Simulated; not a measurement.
## In2Se2 bilayer, AB: gap against applied field, fitted and tested on a withheld row

System: In2Se2 bilayer, AB, 4 Se and 4 In in the cell. Cell as run: a = 4.031, b = 4.031, c = 31.709 Å, angles 90.0, 90.0, 120.0°, 8 atoms. From the study “In2Se2 bilayer (AB) in a perpendicular field”.

Method: plane-wave DFT, PBE-D3(BJ), built-in PAW; response to a field along the normal, atoms held. The program's warnings: xc potential rough in thin density. Semilocal functionals give gaps that are too small, and excitons are not included. Spin-orbit coupling is left out, which matters for the bands of elements this heavy.

The smaller of the gaps on the path and on the k-mesh, counted as 0 under 0.03 eV.

Computed values, one withheld:

```csv
applied field (V/Å),gap (eV)
-0.4,?
-0.3,1.0006
-0.2,1.0246
-0.1,1.0384
-0.05,1.0412
0,1.0410
0.05,1.0380
0.1,1.0321
0.2,1.0121
0.3,0.9826
0.4,0.9452
```

**Question.** Choose a law, fit it, and give the withheld gap (applied field = -0.4 V/Å).

**Law.** A field shifts band edges to first order where they sit on different layers and to second order through mixing, so the gap is fitted as a parabola in the field. In symbols, E_g = c0 + c1 F + c2 F², with gap in eV.

**Fit.** Least squares on 10 rows gives c0 = 1.0404, c1 = -0.028569 and c2 = -0.532161.

```csv
applied field (V/Å),computed,fit,computed − fit
-0.3,1.0006,1.00108,-0.00048
-0.2,1.0246,1.02483,-0.00023
-0.1,1.0384,1.03794,0.00046
-0.05,1.0412,1.04050,0.00070
0,1.0410,1.04040,0.00060
0.05,1.0380,1.03764,0.00036
0.1,1.0321,1.03222,-0.00012
0.2,1.0121,1.01340,-0.00130
0.3,0.9826,0.98393,-0.00133
0.4,0.9452,0.94383,0.00137
```

The linear term is -0.0286 eV per V/Å and the quadratic one -0.532 eV per (V/Å)².

**Prediction.** At applied field = -0.4 V/Å the law predicts 0.96668 eV. The computed value is 0.9682 eV, 0.00152 above the prediction (0.2 % of it). The row lies beyond the fitted rows, so this is an extrapolation. The miss is 1.8 times the rms residual of the fit, 0.00083.

Measured cost of this study's runs, whether or not they are used above (PBE-D3(BJ), InSe, 8 atoms, k-mesh 12×12×1, cutoff 420 eV), all on 4 threads of Intel Xeon at 2.50GHz (Skylake/Cascade Lake), shared host:

| run | runs | wall time |
| --- | --- | --- |
| SCF, bands and DOS | 1 | 60 s |
| SCF and bands | 10 | 61 to 69 s each |

[Logs are printed without paths, hosts, clocks, repeated set-up lines and the standing remarks that a program may print on its own settings, such as how far it seeks lower states.]

[Hosts, paths, dates, database ids (printed as entryN), source tags and the programs' standing remarks are cut or masked in the printed files.]

[Maps of the electrostatic potential energy from the program leave out the sawtooth potential of an applied field or a dipole correction, so their vacuum need not be flat; planar profiles and work functions include it.]
